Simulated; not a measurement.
## Stretching the linear Sc chain

Wanted: energy, moment and open channels of the linear Sc chain from 12 % compression to 30 % stretch.

Main program and level: unnamed code; DFT PBE, plane waves, PAW; relaxation of a chain's period, in the first sound run; inputs show where later runs differ.

### Step 1. Set-up

The cell holds 1 atom: 1 Sc. Cell: a = 7.500 Å, b = 7.500 Å, c = 3.162 Å, α = 90.0°, β = 90.0°, γ = 90.0°. Vacuum lies along a and b. The structure's axis is c.

### Step 2. Relaxing the period

Band widths follow the bond lengths, so the chain is relaxed first. The atoms and the third cell vector are free; the box across stays fixed as vacuum. Moments are seeded so that a magnetic state can form if it lies lower. A Fermi-Dirac smearing is set since the result may be a metal. The pressure printed is a third of the stress's trace over the whole box, vacuum included; only the stress along the axis is relaxed.

File input.yaml:

```yaml
crystal:
  lattice:
    - [7.5, 0.0, 0.0]
    - [0.0, 7.5, 0.0]
    - [0.0, 0.0, 3.162]
  atoms:
    - { symbol: Sc, position: [0.5, 0.5, 0.0], spin: 1.0 }
magnetization:
  spin_polarized: true
kpoints:
  mp_grid: { grid: [1, 1, 26] }
scf:
  occupations: { method: fermi_dirac, width: 0.05 }
hamiltonian:
  xc: pbe
relax:
  cell: { fix: [a, b, alpha, beta, gamma] }
  max_steps: 60
```

On the command line:

```console
$ dft run input.yaml --threads 4 --pin off --max-ram 8192MiB --backend cpu --events-out ev --progress --plain --runs-dir out
```

Numbers of over 12 decimals in the logs are rounded to 6 here.

The program printed:

```text
Engine: dft, aarch64-unknown-linux-gnu
Pseudopotentials: kind: paw
Pseudopotential: Sc, paw, valence charge 11, recommended cutoff 420 eV (normal), Sc.paw
Functional definition: PBE
  parameter kappa = 0.804
  parameter beta = 0.066725
  exchange = pbe_x(kappa = kappa, mu = beta*pi^2/3)
  correlation = pbe_c(beta = beta)
Crystal: 1 atoms, lattice volume = 177.862 Å³
Basis set: ecut = 420 eV, 3507 PW (Γ), exchange–correlation on 108×108×48 points (8 copies of the dense FFT grid, shifted against one another)
Bands: 10, of which v1, the nominal top of the filled ones, is band 6 counted from 1 (5 counted from 0)
Symmetry: 16 space group operations
Space group: P4/mmm (ITA 123), of the structure as read, at distance tolerance 5.6e-5 Å
Magnetic group: BNS 123.339 (UNI 999), of the structure as read, at distance tolerance 5.6e-5 Å
k-points: 14 of 26
Non-local potential: Sc, projectors of the file, l = 0: 3, l = 1: 2, l = 2: 3, l = 3: 1
PAW form: soft (Blöchl's): semilocal exchange-correlation on the pseudo side does not see the compensation charge
PAW one-centre angular grid: Sc, 590 points (default); XC on 64 Gauss nodes
Initial density: superposition of atomic densities (neutral atoms: chi_scale 0, normalization atom)
Starting moments: Σ|m| = 1 μB on 1 of 1 site
Initial wavefunctions: pseudopotential atomic-orbital guess
Functional: x = pbe(κ = 0.804, μ = 0.219515), c = pbe(β = 0.066725)
SCF iter   1: F=—  HF=-2132.796173 eV  |F-HF|=—  |Δ(HF+E_count)|=         —  Δρ=1.26e-2 (↑1.26e-2 ↓5.09e-3)  dr2=9.36e-1  dr2_m=4.04e-2  M=1.355 μB ∫|m|=1.355 μB  β_m=0.30  ethr=3.10e-3  ⟨swp⟩=4.6  Hψ=3512  notcnv=0
Mixer restart at iter 1: flushing history
automatic band count: the SCF goes on with 14 bands, as 10 were too few: the levels above may hold too much charge
preconditioner: auto → LDOS  [metal: Δε(μ)=0.106 eV  Ē_g=3.265 eV  σ=0.050 eV  W_gap=0.49  n_scr=12 (ndim 8)  ℏωp=4.8 eV  f_vac=0.509  D(μ)=4.03/eV (n_scr^D=22)]
spin=Collinear: LDOS preconditioning applied to the charge; magnetization (m = ρ↑ − ρ↓) channel mixes plain (no charge-response kernel on spin).
SCF iter   2: F=—  HF=-2132.807319 eV  |F-HF|=—  |Δ(HF+E_count)|=   1.11e-2  Δρ=9.14e-3 (↑9.14e-3 ↓3.37e-3)  dr2=4.83e-1  dr2_m=2.73e-2  M=1.454 μB ∫|m|=1.454 μB  β_m=0.65  ethr=3.10e-3  ⟨swp⟩=2.0  Hψ=804  notcnv=0  defer=1
preconditioner: auto → none  [insulator: Δε(μ)=0.127 eV  Ē_g=3.205 eV  σ=0.050 eV  W_gap=0.56  n_scr=12 (ndim 8)  ℏωp=4.8 eV  f_vac=0.507  D(μ)=3.44/eV (n_scr^D=12)  ε∞_Penn≈3.3]
SCF iter   3: F=—  HF=-2132.872080 eV  |F-HF|=—  |Δ(HF+E_count)|=   6.48e-2  Δρ=1.59e-3 (↑1.59e-3 ↓1.34e-3)  dr2=6.73e-3  dr2_m=7.12e-4  M=1.642 μB ∫|m|=1.642 μB  β_m=0.76  ethr=3.10e-3  ⟨swp⟩=2.6  Hψ=720  notcnv=0  defer=1
SCF iter   4: F=—  HF=-2132.896577 eV  |F-HF|=—  |Δ(HF+E_count)|=         —  Δρ=6.37e-4 (↑6.37e-4 ↓3.43e-4)  dr2=1.29e-3  dr2_m=1.11e-4  M=1.659 μB ∫|m|=1.659 μB  β_m=0.76  ethr=6.12e-5  ⟨swp⟩=3.3  Hψ=861  notcnv=0  defer=4
Mixer restart at iter 4: flushing history
SCF iter   5: F=—  HF=-2132.897553 eV  |F-HF|=—  |Δ(HF+E_count)|=   9.76e-4  Δρ=6.11e-4 (↑6.11e-4 ↓1.61e-4)  dr2=1.14e-3  dr2_m=1.24e-4  M=1.674 μB ∫|m|=1.674 μB  β_m=0.61  ethr=1.17e-5  ⟨swp⟩=2.0  Hψ=788  notcnv=0  defer=4
SCF iter   6: F=—  HF=-2132.897423 eV  |F-HF|=—  |Δ(HF+E_count)|=   1.30e-4  Δρ=1.91e-4 (↑1.91e-4 ↓8.87e-5)  dr2=3.73e-5  dr2_m=2.02e-5  M=1.670 μB ∫|m|=1.670 μB  β_m=0.76  ethr=1.03e-5  ⟨swp⟩=3.0  Hψ=704  notcnv=0  defer=4
SCF iter   7: F=—  HF=-2132.897589 eV  |F-HF|=—  |Δ(HF+E_count)|=   1.66e-4  Δρ=5.72e-5 (↑5.72e-5 ↓2.25e-5)  dr2=7.31e-6  dr2_m=1.94e-6  M=1.674 μB ∫|m|=1.674 μB  β_m=0.76  ethr=3.39e-7  ⟨swp⟩=2.4  Hψ=734  notcnv=0  defer=4
SCF iter   8: F=—  HF=-2132.897599 eV  |F-HF|=—  |Δ(HF+E_count)|=   9.38e-6  Δρ=2.09e-5 (↑2.09e-5 ↓8.43e-6)  dr2=2.95e-7  dr2_m=3.08e-7  M=1.675 μB ∫|m|=1.675 μB  β_m=0.88  ethr=6.64e-8  ⟨swp⟩=2.7  Hψ=575  notcnv=0  defer=4
SCF iter   9: F=—  HF=-2132.897600 eV  |F-HF|=—  |Δ(HF+E_count)|=   1.01e-6  Δρ=4.41e-6 (↑4.41e-6 ↓1.49e-6)  dr2=1.43e-8  dr2_m=1.33e-8  M=1.674 μB ∫|m|=1.674 μB  β_m=0.94  ethr=2.68e-9  ⟨swp⟩=2.0  Hψ=556  notcnv=0  defer=4
SCF iter  10: F=—  HF=-2132.897600 eV  |F-HF|=—  |Δ(HF+E_count)|=   5.06e-8  Δρ=2.10e-6 (↑2.10e-6 ↓5.10e-7)  dr2=4.58e-9  dr2_m=2.26e-9  M=1.674 μB ∫|m|=1.674 μB  β_m=0.97  ethr=1.30e-10  ⟨swp⟩=1.9  Hψ=1124  notcnv=0
SCF iter  11: F=-2132.897600 eV  HF=-2132.897600 eV  |F-HF|=9.09e-12  |Δ(HF+E_count)|=   8.89e-9  Δρ=3.23e-7 (↑3.23e-7 ↓8.40e-8)  dr2=9.85e-11  dr2_m=4.63e-11  M=1.674 μB ∫|m|=1.674 μB  ethr=4.16e-11  ⟨swp⟩=3.3  Hψ=834  notcnv=0
SCF 1 converged in 11 iterations: F = -2132.897600 eV  dr2 = 9.85e-11
  greatest PAW one-centre occupation: 0.998 electrons in one spin orbital (limit 2), on the Sc atom at site 0 (counted from 0), in its partial waves of l = 0
relax step   1: F+E_penalty+E_count = -2132.89759971 eV  Δ(F+E_penalty+E_count) = +0.000e0 eV  max|allowed force component| = 0.000e0 eV/Å  Δτ_max = 0.0000 Å  P = -0.674 GPa  Ω = 177.862 Å³  fix = [a, b, alpha, beta, gamma]  reactions: a -0.382, b -0.382 GPa  (11 SCF iters, dr2 threshold 1.00e-7 eV, accepted)
Crystal: 1 atoms, lattice volume = 174.175 Å³
Basis set: ecut = 420 eV, 3427 PW (Γ), exchange–correlation on 108×108×48 points (8 copies of the dense FFT grid, shifted against one another)
Bands: 14, of which v1, the nominal top of the filled ones, is band 6 counted from 1 (5 counted from 0)
Initial density: handed on by an earlier stage of this run
Starting moments: Σ|m| = 1 μB on 1 of 1 site; this step starts from the density that it was given
Initial wavefunctions: those handed on with the density
iter 1 solved again at ethr=1.87e-5 eV; its pass at ethr=3.10e-3 eV (dr2=2.06e-3 eV) is discarded
SCF iter   1: F=—  HF=-2132.922947 eV  |F-HF|=—  |Δ(HF+E_count)|=         —  Δρ=8.21e-4 (↑8.21e-4 ↓2.05e-4)  dr2=2.08e-3  dr2_m=2.54e-4  M=1.683 μB ∫|m|=1.683 μB  β_m=0.65  ethr=1.87e-5  ⟨swp⟩=1.1  Hψ=2472  notcnv=0
preconditioner: auto → LDOS  [metal: Δε(μ)=0.059 eV  Ē_g=3.224 eV  σ=0.050 eV  W_gap=0.28  n_scr=8 (ndim 8)  ℏωp=4.9 eV  f_vac=0.520  D(μ)=2.67/eV (n_scr^D=8)]
spin=Collinear: LDOS preconditioning applied to the charge; magnetization (m = ρ↑ − ρ↓) channel mixes plain (no charge-response kernel on spin).
SCF iter   2: F=—  HF=-2132.922916 eV  |F-HF|=—  |Δ(HF+E_count)|=   3.03e-5  Δρ=3.09e-4 (↑3.09e-4 ↓1.10e-4)  dr2=2.64e-4  dr2_m=4.19e-5  M=1.688 μB ∫|m|=1.688 μB  β_m=0.61  ethr=1.87e-5  ⟨swp⟩=2.1  Hψ=583  notcnv=0
[...]
Crystal: 1 atoms, lattice volume = 165.504 Å³
Basis set: ecut = 420 eV, 3265 PW (Γ), exchange–correlation on 108×108×48 points (8 copies of the dense FFT grid, shifted against one another)
iter 1 solved again at ethr=9.68e-5 eV; its pass at ethr=3.10e-3 eV (dr2=1.07e-2 eV) is discarded
SCF iter   1: F=—  HF=-2132.947202 eV  |F-HF|=—  |Δ(HF+E_count)|=         —  Δρ=1.61e-3 (↑1.61e-3 ↓5.11e-4)  dr2=1.11e-2  dr2_m=8.15e-4  M=1.700 μB ∫|m|=1.700 μB  β_m=0.30  ethr=9.68e-5  ⟨swp⟩=1.0  Hψ=2573  notcnv=0
preconditioner: auto → LDOS  [metal: Δε(μ)=0.024 eV  Ē_g=3.426 eV  σ=0.050 eV  W_gap=0.12  n_scr=12 (ndim 8)  ℏωp=5.0 eV  f_vac=0.521  D(μ)=2.58/eV (n_scr^D=12)]
spin=Collinear: LDOS preconditioning applied to the charge; magnetization (m = ρ↑ − ρ↓) channel mixes plain (no charge-response kernel on spin).
SCF iter   2: F=—  HF=-2132.947677 eV  |F-HF|=—  |Δ(HF+E_count)|=   4.75e-4  Δρ=1.17e-3 (↑1.17e-3 ↓3.08e-4)  dr2=5.31e-3  dr2_m=4.79e-4  M=1.704 μB ∫|m|=1.704 μB  β_m=0.62  ethr=9.68e-5  ⟨swp⟩=2.0  Hψ=439  notcnv=0
SCF iter   3: F=—  HF=-2132.948407 eV  |F-HF|=—  |Δ(HF+E_count)|=   7.30e-4  Δρ=2.55e-4 (↑2.55e-4 ↓1.89e-4)  dr2=1.05e-4  dr2_m=3.49e-5  M=1.719 μB ∫|m|=1.719 μB  β_m=0.81  ethr=4.83e-5  ⟨swp⟩=2.3  Hψ=554  notcnv=0
SCF iter   4: F=—  HF=-2132.948740 eV  |F-HF|=—  |Δ(HF+E_count)|=   3.33e-4  Δρ=5.57e-5 (↑5.57e-5 ↓2.66e-5)  dr2=7.17e-6  dr2_m=1.21e-6  M=1.722 μB ∫|m|=1.722 μB  β_m=0.76  ethr=9.53e-7  ⟨swp⟩=2.5  Hψ=717  notcnv=0
SCF iter   5: F=—  HF=-2132.948746 eV  |F-HF|=—  |Δ(HF+E_count)|=   6.24e-6  Δρ=1.11e-5 (↑8.54e-6 ↓1.11e-5)  dr2=6.37e-7  dr2_m=4.62e-8  M=1.723 μB ∫|m|=1.723 μB  β_m=0.83  ethr=6.52e-8  ⟨swp⟩=2.9  Hψ=581  notcnv=0
SCF iter   6: F=—  HF=-2132.948747 eV  |F-HF|=—  |Δ(HF+E_count)|=   1.24e-6  Δρ=5.61e-6 (↑4.78e-6 ↓5.61e-6)  dr2=1.64e-7  dr2_m=2.40e-8  M=1.723 μB ∫|m|=1.723 μB  β_m=0.91  ethr=5.79e-9  ⟨swp⟩=2.0  Hψ=442  notcnv=0
SCF iter   7: F=-2132.948748 eV  HF=-2132.948748 eV  |F-HF|=1.01e-10  |Δ(HF+E_count)|=   1.57e-7  Δρ=1.11e-6 (↑1.11e-6 ↓9.18e-7)  dr2=1.24e-8  dr2_m=1.71e-10  M=1.723 μB ∫|m|=1.723 μB  ethr=9.09e-10  ⟨swp⟩=2.2  Hψ=1097  notcnv=0
SCF 3 converged in 7 iterations: F = -2132.948748 eV  dr2 = 1.24e-8
relax step   3: F+E_penalty+E_count = -2132.94874752 eV  Δ(F+E_penalty+E_count) = -2.560e-2 eV  max|allowed force component| = 0.000e0 eV/Å  Δτ_max = 0.0000 Å  P = -0.264 GPa  Ω = 165.504 Å³  energy of the carried Pulay correction = +3.198e-4 eV  fix = [a, b, alpha, beta, gamma]  reactions: a -0.396, b -0.396 GPa  (7 SCF iters, dr2 threshold 1.00e-7 eV, accepted)
Basis set: ecut = 420 eV, 3265 PW (Γ), exchange–correlation on 108×108×40 points (8 copies of the dense FFT grid, shifted against one another)
Initial wavefunctions: pseudopotential atomic-orbital guess (no wavefunctions were taken with the density)
iter 1 solved again at ethr=3.79e-8 eV; its pass at ethr=3.10e-3 eV (dr2=4.17e-6 eV) is discarded
SCF iter   1: F=—  HF=-2132.948464 eV  |F-HF|=—  |Δ(HF+E_count)|=         —  Δρ=2.29e-5 (↑1.90e-5 ↓2.29e-5)  dr2=3.71e-7  dr2_m=4.43e-8  M=1.723 μB ∫|m|=1.723 μB  β_m=0.65  ethr=3.79e-8  ⟨swp⟩=3.5  Hψ=3012  notcnv=0
preconditioner: auto → LDOS  [metal: Δε(μ)=0.012 eV  Ē_g=3.401 eV  σ=0.050 eV  W_gap=0.06  n_scr=8 (ndim 8)  ℏωp=5.0 eV  f_vac=0.525  D(μ)=2.81/eV (n_scr^D=12)]
spin=Collinear: LDOS preconditioning applied to the charge; magnetization (m = ρ↑ − ρ↓) channel mixes plain (no charge-response kernel on spin).
SCF iter   2: F=—  HF=-2132.948466 eV  |F-HF|=—  |Δ(HF+E_count)|=   1.98e-6  Δρ=8.03e-6 (↑6.83e-6 ↓8.03e-6)  dr2=7.09e-8  dr2_m=4.85e-9  M=1.723 μB ∫|m|=1.723 μB  β_m=0.61  ethr=3.37e-9  ⟨swp⟩=2.7  Hψ=553  notcnv=0
SCF iter   3: F=—  HF=-2132.948466 eV  |F-HF|=—  |Δ(HF+E_count)|=   9.18e-8  Δρ=1.79e-6 (↑1.14e-6 ↓1.79e-6)  dr2=4.35e-9  dr2_m=1.60e-9  M=1.723 μB ∫|m|=1.723 μB  β_m=0.71  ethr=6.44e-10  ⟨swp⟩=1.8  Hψ=438  notcnv=0
SCF iter   4: F=—  HF=-2132.948466 eV  |F-HF|=—  |Δ(HF+E_count)|=   5.34e-9  Δρ=4.63e-7 (↑3.86e-7 ↓4.63e-7)  dr2=2.91e-10  dr2_m=2.16e-10  M=1.723 μB ∫|m|=1.723 μB  β_m=0.86  ethr=3.96e-11  ⟨swp⟩=1.9  Hψ=453  notcnv=0
SCF iter   5: F=—  HF=-2132.948466 eV  |F-HF|=—  |Δ(HF+E_count)|=  4.56e-10  Δρ=6.16e-8 (↑6.16e-8 ↓5.09e-8)  dr2=5.55e-12  dr2_m=3.74e-12  M=1.723 μB ∫|m|=1.723 μB  β_m=0.93  ethr=2.65e-12  ⟨swp⟩=3.0  Hψ=588  notcnv=0
SCF iter   6: F=-2132.948466 eV  HF=-2132.948466 eV  |F-HF|=5.00e-12  |Δ(HF+E_count)|=  9.82e-11  Δρ=3.42e-8 (↑3.42e-8 ↓8.99e-9)  dr2=2.82e-12  dr2_m=4.77e-13  M=1.723 μB ∫|m|=1.723 μB  ethr=1.00e-12  ⟨swp⟩=3.8  Hψ=1294  notcnv=0
SCF 4 converged in 6 iterations: F = -2132.948466 eV  dr2 = 2.82e-12
relax step   4: F+E_penalty+E_count = -2132.94846630 eV  Δ(F+E_penalty+E_count) = +2.812e-4 eV  max|allowed force component| = 0.000e0 eV/Å  Δτ_max = 0.0000 Å  P = -0.265 GPa  Ω = 165.504 Å³  fix = [a, b, alpha, beta, gamma]  reactions: a -0.397, b -0.397 GPa  stress off target by 6.83e-4 GPa on what of the cell is left free  SCF on the basis re-selected at this cell (its energy is not comparable with the rows above)  (6 SCF iters)
basis re-selected at this cell: Δ(F+E_penalty+E_count) = +2.812e-4 eV, ΔP = -0.001 GPa vs the last step (what re-selecting the basis moved, of the pressure what is left beyond the Pulay correction that the steps carried, after the strain that the cell walked since its last selection, with what the two solves' SCF thresholds leave and, on support functions, any second-order correction that the steps lacked; it is no measure of the basis error at this ecutwfc). The dense FFT grid was sized anew with the basis: this SCF ran on 54×54×20 points, the steps before it on 54×54×24, so part of this shift can come from that change (see relax.cell in the input reference). [rest of the remark cut]
SCF converged after 6 iterations
Magnetization: 1.7227 μB (6.3613 up, 4.6387 down)
Absolute magnetization: 1.7227 μB (∫|ρ↑−ρ↓|, with the PAW one-centre terms)
Spin contamination: 0.0086 ħ² per cell (⟨S²⟩ above its minimum at these occupations)
Per-site moments (μB) at R_I (Å): [(1.056933, 1.213697)]
Free energy (F): -2132.948466 eV
Harris-Foulkes:  -2132.948466 eV  (|F-HF|=5.00e-12)
Internal energy: -2132.925417 eV  (E = F + TS)
E sigma→0 (E₀):  -2132.936942 eV
Entropy (-TS):   -0.023049 eV (-23.049 meV/atom)
Fermi energy:    -0.954697 eV
--- Per-component energies (eV) ---
  E_band       = -288.640690
  E_kinetic    = 258.377463
  E_local      = -1868.510198  (includes V_loc(G=0)·N_el)
  E_nonlocal   = 87.197146
  E_hartree    = 738.750129
  E_xc         = -101.326902
  E_vxc        = -125.116848  (∫ρ·V_xc dr)
  E_paw        = -956.801820  (= ΣΔE_a)
  E_vpaw       = -118.088443  (= ΣTr[D̂ρ^β])
  E_aug_tail   = 0.000010  (compensation charges beyond the density's cutoff)
  E_ewald      = -290.611244
  E_smearing   = -0.023049  (= −TS)
  E_closure    = -0.000000  (closes the sum)
  Σ components = -2132.948466   (vs F -2132.948466, Δ=0.00e0)
--- Forces (eV/Å), atoms counted from 1 ---
  atom   1  Sc    -0.00000000    -0.00000000     0.00000000
  max |Σ_I F_I| component: 1.26e-29 eV/Å
--- Stress (GPa, compression-positive) ---
       -0.396593       0.000000       0.000000
        0.000000      -0.396593       0.000000
        0.000000       0.000000      -0.000683
  P = ⅓ Tr σ = -0.2646 GPa (-2.646 kbar)
--- Relaxed structure (3 steps of the walk, 3 accepted, 1 SCFs on fresh bases) ---
  F+E_penalty+E_count = -2132.94846630 eV   max|allowed force component| = 0.000e0 eV/Å   (the final SCF, on the basis selected at the relaxed cell)
  cell:  # Å, volume = 165.5042 Å³
    - [7.5, 0.0, 0.0]
    - [0.0, 7.5, 0.0]
    - [0.0, 0.0, 2.942297]
  atoms:
    - { symbol: Sc, position: [0.5, 0.5, 0.0] }
```

It took 4.5 s on 4 threads of Arm Neoverse V2, shared host; peak memory 0.44 GiB.

Relaxation path:

```tsv
step	energy less that of the first step (eV)	largest force component (eV/Å)	pressure (GPa)	volume (Å³)
1	0.0000	0.0000	-0.67	177.86
2	-0.0256	0.0000	-0.57	174.17
3	-0.0511	0.0000	-0.26	165.50
4*	-0.0509	0.0000	-0.26	165.50
```

Relaxation steps marked * repeat the geometry before them on a plane-wave basis chosen anew for their cell, so energy and pressure can jump there.

```tsv
cell as run	before	after	change
c (Å)	3.162	2.942	-6.9 %
```

Final coordinates:

```xyz
1
Lattice="7.5000 0.0000 0.0000 0.0000 7.5000 0.0000 0.0000 0.0000 2.9423" Properties=species:S:1:pos:R:3
Sc    3.7500    3.7500    0.0000
```

This step gave:

| Item | Value |
| --- | --- |
| energy at zero smearing | -2132.9369 eV |
| total moment | 1.723 μB |
| absolute moment | 1.723 μB |
| cell length along the wire | 2.942 Å |

Site moment by atom:

```tsv
atom	site moment (μB)
Sc1	1.06
```

The cell's length comes to 2.942 Å with an absolute moment of 1.72 μB a cell.

(Part 1 of 3 ends here.)

[Logs are printed without paths, hosts, clocks, repeated set-up lines and the standing remarks that a program may print on its own settings, such as how far it seeks lower states.]

[Hosts, paths, dates, database ids (printed as entryN), source tags and the programs' standing remarks are cut or masked in the printed files.]
